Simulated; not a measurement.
## Trends of the screened interaction in 1T sheet with Se

Aim: constrained-RPA parameters of 1T sheet with Se on one footing (t2g + anion p).

Gaps and energies not marked as measured are computed: unnamed code, constrained RPA on non-magnetic parents, plane waves, PAW.

### Step 1. Method

The program's search for lower electronic states was switched off, so nothing shows that the parent states are the lowest. For each crystal the target bands are projected on local orbitals, and the static interaction is screened in the RPA by all transitions but those within the target. U, U′ and J are Kanamori means over the shell.

The input for TiSe2 (1T sheet):

```yaml
crystal:
  lattice:
    - [0.0, 2.50360319, 2.50360319]
    - [2.50360319, -2.50360319, 0.0]
    - [17.15388013, 17.15388013, -17.15388013]
  atoms:
    - { symbol: Ti, position: [0.0, 0.0, 0.318997104] }
    - { symbol: Se, position: [0.3333333333, 0.6666666667, 0.3710382025] }
    - { symbol: Se, position: [0.6666666667, 0.3333333333, 0.2669560056] }
  periodic: [true, true, false]
kpoints:
  mp_grid: { grid: [12, 12, 1] }
hamiltonian:
  xc: pbe
scf:
  occupations: { method: gaussian, width: 0.08 }
  n_extra_bands: 19
  max_iter: 150
  lower_state_search: "off"
output:
  crpa:
    kmesh: [6, 6, 1]
    target_bands: [v6, c3]
    projections:
      - { species: Ti, l: d, shell: 3, orbitals: [dxz, dyz, dxy] }
      - { species: Se, l: p, shell: 4 }
  local_orbitals:
    kmesh: [12, 12, 1]
    orbitals:
      - { species: Ti, l: d, shell: 3, orbitals: [dxz, dyz, dxy] }
      - { species: Se, l: p, shell: 4 }
    window: { bands: [v6, c3] }
    seedname: lo
```

### Step 2. The series

```csv
crystal,shell,start,response mesh,electrons in window,width W (eV),bare V (eV),U (eV),J (eV),U/V,U/W,time
TiSe2 (1T sheet),Ti t2g,PBE,6×6×1,12.0,6.72,16.00,4.96,0.46,0.31,0.7,8.9 min
VSe2 (1T sheet),V t2g,PBE,6×6×1,13.0,7.10,17.38,4.61,0.49,0.27,0.6,2.9 min
ZrSe2 (1T sheet),Zr t2g,PBE,6×6×1,12.0,7.31,11.33,4.62,0.34,0.41,0.6,4.9 min
TcSe2 (1T sheet),Tc t2g,LDA,6×6×1,15.0,8.79,13.88,3.45,0.39,0.25,0.4,8.4 min
RuSe2 (1T sheet),Ru t2g,LDA,6×6×1,16.0,6.59,14.95,3.77,0.42,0.25,0.6,9.3 min
RhSe2 (1T sheet),Rh t2g,LDA,6×6×1,17.0,6.38,15.90,3.59,0.45,0.23,0.6,11 min
ReSe2 (1T sheet),Re t2g,PBE,6×6×1,15.0,8.69,12.91,3.53,0.37,0.27,0.4,7.7 min
IrSe2 (1T sheet),Ir t2g,PBE,6×6×1,17.0,6.41,14.21,3.53,0.41,0.25,0.6,12 min
```

### Step 3. One more member

FeSe2 (1T sheet) has a window 6.9 eV wide with 16.0 electrons and a bare V of 21.3 eV.

**Question.** What U and J would the series suggest, and what came out?

The nearest members by anion, row and atomic number, VSe2 (1T sheet) and TiSe2 (1T sheet), keep 29 % of V, which suggests U near 6.1 eV. The run gave U = 3.82 eV and J = 0.57 eV.

### Step 4. Summary of results

| Item | Value |
| --- | --- |
| TiSe2 (1T sheet) | U 4.96 eV, J 0.46 eV |
| VSe2 (1T sheet) | U 4.61 eV, J 0.49 eV |
| FeSe2 (1T sheet) | U 3.82 eV, J 0.57 eV |
| ZrSe2 (1T sheet) | U 4.62 eV, J 0.34 eV |
| TcSe2 (1T sheet) | U 3.45 eV, J 0.39 eV |
| RuSe2 (1T sheet) | U 3.77 eV, J 0.42 eV |
| RhSe2 (1T sheet) | U 3.59 eV, J 0.45 eV |
| ReSe2 (1T sheet) | U 3.53 eV, J 0.37 eV |
| IrSe2 (1T sheet) | U 3.53 eV, J 0.41 eV |

In words: U runs from 3.45 eV (TcSe2 (1T sheet)) to 4.96 eV (TiSe2 (1T sheet)), and the share of the bare interaction that survives from 18 to 41 %. By row, the means over the first table are V 16.7 and J 0.47 eV (3d, 2 crystals), V 14.0 and J 0.40 eV (4d, 4 crystals) and V 13.6 and J 0.39 eV (5d, 2 crystals). The rows hold different fillings, which move V as well. Still, both heavier rows lie under 3d, whose shell is the most compact. Along the 4d row with Se the bare V rises as the shell contracts, and U does not follow V: screening varies with filling and with the bands left outside the window. J keeps 73 % of its bare value on average, far more than U does. The parent state is non-magnetic and the interaction static (zero frequency); U depends on the window and the orbitals, so it belongs to this model alone. Cells that were relaxed were relaxed without spin, which shrinks those whose real ions carry large moments. Spin-orbit coupling, which is strong for atoms this heavy, is left out.

Measured cost of this study's runs, whether or not they are used above (3 atoms), on shared hosts:

| run | level | formula | k-mesh | cutoff | screening k-mesh | empty bands | hardware | runs | wall time |
| --- | --- | --- | --- | --- | --- | --- | --- | --- | --- |
| cell relaxation | LDA | RuSe2; RhSe2; TcSe2 | 6×6×1 | 420 eV to 500 eV | – | – | 4 threads of Arm Neoverse V1 | 3 | 8.2 to 17 s each |
| SCF and bands | LDA | RuSe2; RhSe2; TcSe2 | 12×12×1 | 420 eV to 500 eV | – | – | 4 threads of Arm Neoverse V1 | 3 | 11 to 13 s each |
| SCF and constrained RPA | LDA | various | 6×6×1 to 12×12×1 | 420 eV to 580 eV | 3×3×1 to 6×6×1 | – | 4 threads of Arm Neoverse V1 | 18 | 76 s to 16 min each |
| SCF and constrained RPA (altered settings) | LDA | RuSe2; RhSe2; TcSe2 | 12×12×1 | 420 eV to 500 eV | 1×1×1 to 6×6×1 | various | 4 threads of Arm Neoverse V1 | 4 | 24 to 95 s each |
| SCF and constrained RPA | r2SCAN | RuSe2 | 12×12×1 | 500 eV | 6×6×1 | – | 4 threads of Arm Neoverse V1 | 1 | 20 min |
| cell relaxation | PBE | various | 6×6×1 to 9×9×1 | 420 eV | – | – | 8 threads of Arm Neoverse V2 | 4 | 3.5 to 5.3 s each |
| SCF and bands | PBE | various | 6×6×1 to 12×12×1 | 420 eV | – | – | 8 threads of Arm Neoverse V2 | 4 | 4 to 4.4 s each |
| SCF and constrained RPA | PBE | various | 6×6×1 to 12×12×1 | 420 eV to 844 eV | 3×3×1 to 9×9×1 | – | 8 threads of Arm Neoverse V2 | 25 | 25 s to 13 min each |
| SCF and constrained RPA (altered settings) | PBE | ZrSe2; IrSe2 | 6×6×1 | 420 eV | 1×1×1 to 6×6×1 | various | 8 threads of Arm Neoverse V2 | 4 | 7.7 to 23 s each |
| cell relaxation | PBE | TiSe2; ReSe2 | 6×6×1 to 9×9×1 | 420 eV | – | – | 4 threads of Arm Neoverse V1 | 2 | 9 to 17 s each |
| SCF and bands | PBE | TiSe2; IrSe2; ReSe2 | 6×6×1 to 12×12×1 | 420 eV | – | – | 4 threads of Arm Neoverse V1 | 3 | 9.4 to 12 s each |
| SCF and constrained RPA | PBE | TiSe2; IrSe2; ReSe2 | 6×6×1 to 12×12×1 | 420 eV | 3×3×1 to 6×6×1 | – | 4 threads of Arm Neoverse V1 | 14 | 66 s to 18 min each |
| SCF and constrained RPA (altered settings) | PBE | TiSe2; IrSe2; ReSe2 | 6×6×1 to 12×12×1 | 420 eV | 6×6×1 | 44 to 50 | 4 threads of Arm Neoverse V1 | 5 | 33 to 54 s each |
| SCF and constrained RPA | LDA | IrSe2 | 6×6×1 | 420 eV | 6×6×1 | – | 8 threads of Arm Neoverse V2 | 1 | 5.2 min |

[Logs are printed without paths, hosts, clocks, repeated set-up lines and the standing remarks that a program may print on its own settings, such as how far it seeks lower states.]

[Hosts, paths, dates, database ids (printed as entryN), source tags and the programs' standing remarks are cut or masked in the printed files.]
